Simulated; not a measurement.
# 2H-MoSSe under blue phosphorene, AC: dipole of the cell against applied field, fitted and tested on a withheld row

System: 2H-MoSSe under blue phosphorene, AC, 1 Se, 1 Mo, 1 S and 2 P in the cell. Cell as run: a = 3.194, b = 3.194, c = 26.180 Å, angles 90.0, 90.0, 120.0°, 5 atoms. From the study “Stack of 2H-MoSSe under blue phosphorene, shifted by two thirds of the diagonal in a perpendicular field”.

Method: plane-wave DFT, LDA, built-in PAW; response to a field along the normal, atoms held. Semilocal functionals give gaps that are too small, and excitons are not included. The field series itself is without spin-orbit coupling.

Results; the value marked ? is withheld:

```tsv
applied field (V/Å)	dipole of the cell (e·Å)
-0.05	-0.0517
0	-0.0289
0.05	?
0.1	0.0169
0.2	0.0629
0.3	0.1090
```

**Question.** Fit the rows given and predict the dipole of the cell at applied field = 0.05 V/Å.

**Law.** In a weak field the induced dipole is proportional to the field, so the points should lie on a straight line whose intercept is the permanent dipole. In symbols, p = c0 + c1 F, with dipole of the cell in e·Å.

**Fit.** Least squares on 5 rows: the means are 0.11 for F and 0.02164 for the value; the sums about the means are Sxx = 0.082 and Sxy = 0.037653. So c1 = Sxy/Sxx = 0.459183 and c0 = 0.02164 − c1 × 0.11 = -0.02887.

```tsv
applied field (V/Å)	computed	fit	computed − fit
-0.05	-0.0517	-0.05183	0.00013
0	-0.0289	-0.02887	-0.00003
0.1	0.0169	0.01705	-0.00015
0.2	0.0629	0.06297	-0.00007
0.3	0.1090	0.10888	0.00012
```

The slope, 0.459 e Å²/V, is the response of the cell; times 14.40 eV Å it is a polarisability volume α of 6.61 Å³. Over the cell's area of 8.836 Å², 4πα/A = 9.4 Å, which in a slab model is d (1 − 1/ε).

**Prediction.** At applied field = 0.05 V/Å the law predicts -0.00591 e·Å. The computed value is -0.0060 e·Å, 0.00009 below the prediction. The row lies between fitted rows, so this is an interpolation. The miss is about equal to the rms residual of the fit, 0.00011.

Measured cost of this study's runs, whether or not they are used above (LDA, MoP2SeS, 5 atoms, k-mesh 18×18×1, cutoff 420 eV), all on 4 threads of Arm Neoverse V2, shared host:

| run | runs | wall time |
| --- | --- | --- |
| SCF, bands and DOS | 2 | 23 to 24 s each |
| SCF and bands | 4 | 15 s each |

[Logs are printed without paths, hosts, clocks, repeated set-up lines and the standing remarks that a program may print on its own settings, such as how far it seeks lower states.]

[Hosts, paths, dates, database ids (printed as entryN), source tags and the programs' standing remarks are cut or masked in the printed files.]

[Maps of the electrostatic potential energy from the program leave out the sawtooth potential of an applied field or a dipole correction, so their vacuum need not be flat; planar profiles and work functions include it.]
